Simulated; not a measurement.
## ReF3 (honeycomb trihalide sheet): Hubbard U and Hund's J by constrained RPA

Aim: U, U′ and J for the Re t2g shell of ReF3 (honeycomb trihalide sheet).

Main program and level: unnamed code; non-magnetic PBEsol, then constrained RPA, plane waves, PAW.

## (1) The structure

The cell holds 8 atoms: 2 Re and 6 F. Its edges and angles: a = 4.537 Å, b = 4.537 Å, c = 28.448 Å, α = 90.0°, β = 90.0°, γ = 120.0°. Vacuum lies along c.

The structure was relaxed with PBEsol. The structure was generated from a model, not taken from a measurement. The runs that relaxed it are not among those shown. The program's search for lower electronic states was switched off, so nothing shows that the state found is the lowest. Spin-orbit coupling is left out unless a step names it. The default PAW set here is soft_2. Its files were made with PBE. The Coulomb interaction is cut off across the vacuum.

## (2) PBEsol bands and orbital weights

This step: DFT, PBEsol, plane waves, PAW.

File input.yaml:

```yaml
crystal:
  lattice:
    - [3.70475131, -1.85237566, 1.85237566]
    - [-1.85237566, -1.85237566, -3.70475131]
    - [16.42446046, 16.42446046, -16.42446046]
  atoms:
    - { symbol: Re, position: [0.3333333333, 0.6666666667, 0.3220613049] }
    - { symbol: Re, position: [0.6666666667, 0.3333333333, 0.3220613049] }
    - { symbol: F, position: [0.3412950542, 0.0, 0.3709169575] }
    - { symbol: F, position: [0.0, 0.3412950542, 0.3709169575] }
    - { symbol: F, position: [0.6587049458, 0.6587049458, 0.3709169575] }
    - { symbol: F, position: [0.6587049458, 0.0, 0.2732056522] }
    - { symbol: F, position: [0.0, 0.6587049458, 0.2732056522] }
    - { symbol: F, position: [0.3412950542, 0.3412950542, 0.2732056522] }
  periodic: [true, true, false]
kpoints:
  mp_grid: { grid: [6, 6, 1] }
  band_path:
    path:
      - [0.0, 0.0, 0.0]
      - [0.5, 0.0, 0.0]
      - [0.33333333, 0.33333333, 0.0]
      - [0.0, 0.0, 0.0]
    npoints: 10
hamiltonian:
  xc: pbesol
scf:
  occupations: { method: gaussian, width: 0.08 }
  n_extra_bands: 24
  max_iter: 150
  lower_state_search: "off"
output:
  eigenvalues: true
  forces: true
  stress: true
  fatbands: true
  write_density: true
  write_potential: true
  elf: true
  volumetric_format: npy
```

On the command line:

```bash
$ dft run input.yaml --threads 8 --pin off --max-ram 14745MiB --backend cpu --events-out ev --progress --plain --runs-dir out
```

Numbers of over 12 decimals in the logs are rounded to 6 here.

What it wrote:

```text
Warning: crystal.periodic: the lattice vector that does not repeat stood 1e-7° off the slab's normal, 28.448 Å along it as the deck builds it. The run solves the slab on a vector along the normal, 28.448 Å long, with every atom where it was (on the deck's vector they left 25.67 Å outside them, and the widest stretch free of ions among them is 1.39 Å). A fractional position that the run reports is one of the run's cel [...]
crystal.periodic: the lattice vector that does not repeat stood 1e-7° off the slab's normal, 28.448 Å along it as the deck builds it. The run solves the slab on a vector along the normal, 28.448 Å long, with every atom where it was (on the deck's vector they left 25.67 Å outside them, and the widest stretch free of ions among them is 1.39 Å). A fractional position that the run reports is one of the run's cell, which  [...]
scf.n_extra_bands = 24 over 36 filled bands (N_el = 72.0): the run solves 60 bands
Engine: dft, aarch64-unknown-linux-gnu
Pseudopotentials: kind: paw
Pseudopotential: Re, paw, valence charge 15, recommended cutoff 420 eV (normal), Re.paw
Pseudopotential: F, paw, valence charge 7, recommended cutoff 420 eV (normal), F.paw
Functional definition: PBEsol
  exchange = pbesol_x
  correlation = pbesol_c
Crystal: 8 atoms, lattice volume = 507.215 Å³
Basis set: ecut = 420 eV, 9941 PW (Γ), exchange–correlation on 64×64×384 points (8 copies of the dense FFT grid, shifted against one another)
Bands: 60, of which v1, the nominal top of the filled ones, is band 36 counted from 1 (35 counted from 0)
Symmetry: 12 space group operations
Space group: P-31m (ITA 162), of the structure as read, at distance tolerance 8.0e-5 Å
k-points: 7 of 36
Non-local potential: Re, projectors of the file, l = 0: 3, l = 1: 2, l = 2: 2, l = 3: 1
Non-local potential: F, projectors of the file, l = 0: 2, l = 1: 2, l = 2: 1
PAW form: soft (Blöchl's): semilocal exchange-correlation on the pseudo side does not see the compensation charge
PAW frozen core: Re, regenerated for the run's functional, and the local potential with it (the file was generated under x = pbe(κ = 0.804, μ = 0.219515), c = pbe(β = 0.066725))
PAW frozen core: F, regenerated for the run's functional, and the local potential with it (the file was generated under x = pbe(κ = 0.804, μ = 0.219515), c = pbe(β = 0.066725))
PAW one-centre angular grid: Re, 590 points (default); XC on 64 Gauss nodes
PAW one-centre angular grid: F, 110 points (default); XC on 64 Gauss nodes
Initial density: superposition of atomic densities (neutral atoms: chi_scale 0, normalization atom), corrected by the library's trained network
Initial wavefunctions: pseudopotential atomic-orbital guess
Functional: x = pbesol(κ = 0.804, μ = 0.123457), c = pbesol(β = 0.046)
SCF iter   1: F=—  HF=-26273.301022 eV  |F-HF|=—  |Δ(HF+E_count)|=         —  Δρ=9.29e-3  dr2=3.86e-1  ethr=1.77e-3  ⟨swp⟩=13.1  Hψ=3287  notcnv=0  defer=44
preconditioner: auto → LDOS  [insulator: Δε(μ)=0.184 eV  Ē_g=17.307 eV  σ=0.080 eV  W_gap=0.74  n_scr=82 (ndim 8)  ℏωp=12.3 eV  f_vac=0.800  D(μ)=2.90/eV (n_scr^D=8)  ε∞_Penn≈1.5  β→1.0]
SCF iter   2: F=—  HF=-26273.242281 eV  |F-HF|=—  |Δ(HF+E_count)|=   5.87e-2  Δρ=6.14e-3  dr2=8.58e-2  ethr=5.35e-4  ⟨swp⟩=3.3  Hψ=873  notcnv=0  defer=122
SCF iter   3: F=—  HF=-26273.225590 eV  |F-HF|=—  |Δ(HF+E_count)|=   1.67e-2  Δρ=1.52e-3  dr2=6.91e-3  ethr=1.19e-4  ⟨swp⟩=2.7  Hψ=592  notcnv=0  defer=122
SCF iter   4: F=—  HF=-26273.224461 eV  |F-HF|=—  |Δ(HF+E_count)|=   1.13e-3  Δρ=1.88e-4  dr2=2.57e-4  ethr=9.59e-6  ⟨swp⟩=3.3  Hψ=707  notcnv=0  defer=122
SCF iter   5: F=—  HF=-26273.224600 eV  |F-HF|=—  |Δ(HF+E_count)|=   1.39e-4  Δρ=4.32e-5  dr2=5.40e-6  ethr=3.57e-7  ⟨swp⟩=3.4  Hψ=741  notcnv=0  defer=122
SCF iter   6: F=—  HF=-26273.224953 eV  |F-HF|=—  |Δ(HF+E_count)|=   3.53e-4  Δρ=1.01e-5  dr2=5.98e-7  ethr=7.49e-9  ⟨swp⟩=3.4  Hψ=766  notcnv=0  defer=122
SCF iter   7: F=-26273.224955 eV  HF=-26273.224955 eV  |F-HF|=3.87e-7  |Δ(HF+E_count)|=   1.86e-6  Δρ=2.74e-6  dr2=3.16e-8  ethr=1.39e-10  ⟨swp⟩=47.3  Hψ=6520  notcnv=0
SCF 1 converged in 7 iterations: F = -26273.224955 eV  dr2 = 3.16e-8
  greatest PAW one-centre occupation: 0.999 electrons in one spin orbital (limit 2), on the Re atom at site 1 (counted from 0), in its partial waves of l = 0
NSCF: frozen V_eff on 31 k-points
WARN: The output density's exchange-correlation potential varies sharply where the density is thin. Do not read a vacuum level from v_tot or v_xc, or from such a field of the output density. On a cell that repeats whose density bears no net charge and no dipole along the vacuum's axis use v_es (v_loc + v_h of the components); under efield.dipole_correction with no amplitude use v_es + v_field, which holds any externa [...]
SCF converged after 7 iterations
Free energy (F): -26273.224955 eV
Harris-Foulkes:  -26273.224955 eV  (|F-HF|=3.87e-7)
Internal energy: -26273.215130 eV  (E = F + TS)
E sigma→0 (E₀):  -26273.220042 eV
Entropy (-TS):   -0.009826 eV (-1.228 meV/atom)
Fermi energy:    -5.307265 eV
--- Per-component energies (eV) ---
  E_band       = -1832.095520
  E_kinetic    = 2311.792645
  E_local      = -158121.970532  (includes V_loc(G=0)·N_el)
  E_nonlocal   = 548.711228
  E_hartree    = 77659.409254
  E_xc         = -1266.615631
  E_vxc        = -1206.839079  (∫ρ·V_xc dr)
  E_paw        = -18222.354809  (= ΣΔE_a)
  E_vpaw       = -682.605765  (= ΣTr[D̂ρ^β])
  E_aug_tail   = 0.012094  (compensation charges beyond the density's cutoff)
  E_ewald      = 70817.079442
  E_core_change = 0.721179  (= ΣΔE_core)
  E_smearing   = -0.009826  (= −TS)
  E_closure    = -0.000000  (closes the sum)
  Σ components = -26273.224955   (vs F -26273.224955, Δ=0.00e0)
--- Forces (eV/Å), atoms counted from 1 ---
  atom   1  Re     0.00000000     0.00000000    -0.00000000
  atom   2  Re    -0.00000000    -0.00000000     0.00000000
  atom   3  F      0.00016645     0.00051565    -0.00051565
  atom   4  F      0.00051565     0.00051565    -0.00016645
  atom   5  F      0.00051565     0.00016645    -0.00051565
  atom   6  F     -0.00016645    -0.00051565     0.00051565
  atom   7  F     -0.00051565    -0.00051565     0.00016645
  atom   8  F     -0.00051565    -0.00016645     0.00051565
  max |Σ_I F_I| component: 8.43e-18 eV/Å
--- 2D stress c σ (N/m, compression-positive) ---
       -0.019574       0.009787      -0.009787
        0.009787      -0.019574      -0.009787
       -0.009787      -0.009787      -0.019574
  P = ½ c Tr σ = -0.0294 N/m
--- Band table (eV; the first three rows and the last of 7) ---
  k-point 0: bands = [... 32 lower, -8.0788, -6.8821, -6.8821, -6.4402, -6.4402, -4.2232, -3.4520, -3.4520, ... 20 higher]
  k-point 1: bands = [... 32 lower, -8.1910, -7.3498, -7.3020, -5.9383, -5.9227, -4.1982, -3.5355, -3.4318, ... 20 higher]
  k-point 2: bands = [... 32 lower, -8.4600, -7.8814, -7.6939, -5.3685, -5.3566, -4.0808, -3.5867, -3.3892, ... 20 higher]
  k-point 6: bands = [... 32 lower, -8.3989, -8.3989, -8.2730, -4.8989, -4.8989, -3.9330, -3.5608, -3.3727, ... 20 higher]
  ° read free of the cell's end (the report's vacuum.weakly_bound_levels)
```

It took 12 s on 8 threads of Arm Neoverse V2, shared host; peak memory 1.5 GiB.

The electronic bands at the labelled points (eV, zero at the Fermi level):

```
  point  band 32  band 33  band 34  band 35  band 36  band 37  band 38  band 39
      Γ    -5.57    -2.77    -1.57    -1.57    -1.13    -1.13     1.08     1.86
halfway    -5.70    -3.01    -2.33    -2.22    -0.32    -0.30     1.15     1.73
      M    -5.70    -3.36    -2.78    -2.53     0.15     0.18     1.36     1.74
halfway    -5.76    -3.27    -2.93    -2.70     0.26     0.30     1.36     1.74
      K    -5.77    -3.09    -3.09    -2.97     0.41     0.41     1.37     1.75
halfway    -5.74    -3.04    -2.50    -2.32    -0.17    -0.15     1.18     1.69
      Γ    -5.57    -2.77    -1.57    -1.57    -1.13    -1.13     1.08     1.86
```

Of the projections kept (Re 5d, F 2p), the largest for each band there; the rest of the weight can lie on other orbitals:

```
point    band 32     band 33     band 34     band 35     band 36     band 37     band 38     band 39
    Γ  F 2p 0.98  Re 5d 0.57  Re 5d 0.81  Re 5d 0.81  Re 5d 0.76  Re 5d 0.76  Re 5d 0.83  Re 5d 0.74
    M  F 2p 0.99  Re 5d 0.70  Re 5d 0.73  Re 5d 0.66  Re 5d 0.75  Re 5d 0.90  Re 5d 0.86  Re 5d 0.67
    K  F 2p 0.98  Re 5d 0.77  Re 5d 0.77  Re 5d 0.61  Re 5d 0.78  Re 5d 0.78  Re 5d 0.92  Re 5d 0.65
    Γ  F 2p 0.98  Re 5d 0.57  Re 5d 0.81  Re 5d 0.81  Re 5d 0.76  Re 5d 0.76  Re 5d 0.83  Re 5d 0.74
```

Valence density in the ca plane at fractional y = 0.333, with atoms of Re and F within 0.2 Å of it. It is the smooth field of the valence electrons, not physical close to the nuclei.

Ten steps, logarithmic in the rise over the least value, from '0' (0 e/Å³) to '9' (11 e/Å³), each cell a mean:
```
00000000000000000000112333589741000000000000
00000000000000000001123555456420000000000000
00000000000000000001125787532100000000000000
00000000000000000000136888631000000000000000
00000000000000000001236888631100000000000000
00000000000000000013444676421100000000000000
00000000000000000136874444211000000000000000
00000000000000000148995322211000000000000000
00000000000000000137985222111000000000000000
00000000000000000024553222233210000000000000
00000000000000000001222222467630000000000000
00000000000000000000011223599841000000000000
```
Columns run along c (16.0 Å, from fractional 0.02 to 0.58 of the cell), rows up along a (4.5 Å). Atoms in or near the plane, at fractional coordinates: Re at (0.32, 0.67), F at (0.37, 0.00), F at (0.27, 0.34).

ELF in the ca plane at fractional y = 0.333, with atoms of Re and F within 0.2 Å of it. It is the smooth field of the valence electrons, not physical close to the nuclei.

Ten even steps from '0' (0.00) to '9' (0.81), each cell a mean:
```
00000000000000000000002432788985100000000000
00000000000000000000012662389862000000000000
00000000000000000000015886323210000000000000
00000000000000000000028858720000000000000000
00000000000000000001126878620000000000000000
00000000000000000135652477310000000000000000
00000000000000001479995245200000000000000000
00000000000000001599787334200000000000000000
00000000000000001489897222100000000000000000
00000000000000000258884121256531000000000000
00000000000000000012221222699973100000000000
00000000000000000000001333787995100000000000
```
Columns run along c (16.0 Å, from fractional 0.02 to 0.58 of the cell), rows up along a (4.5 Å). Atoms in or near the plane, at fractional coordinates: Re at (0.32, 0.67), F at (0.37, 0.00), F at (0.27, 0.34).

[end of part 1 of 2]

[Paths, hosts, dates, memory and timing lines, banners, echoed tables and standing remarks are left out of the program output.]

[Logs are printed without paths, hosts, clocks, repeated set-up lines and the standing remarks that a program may print on its own settings, such as how far it seeks lower states.]

[Runs of the session that timed out or met a known fault of the program may be left out.]

[Hosts, paths, dates, database ids (printed as entryN), source tags and the programs' standing remarks are cut or masked in the printed files.]
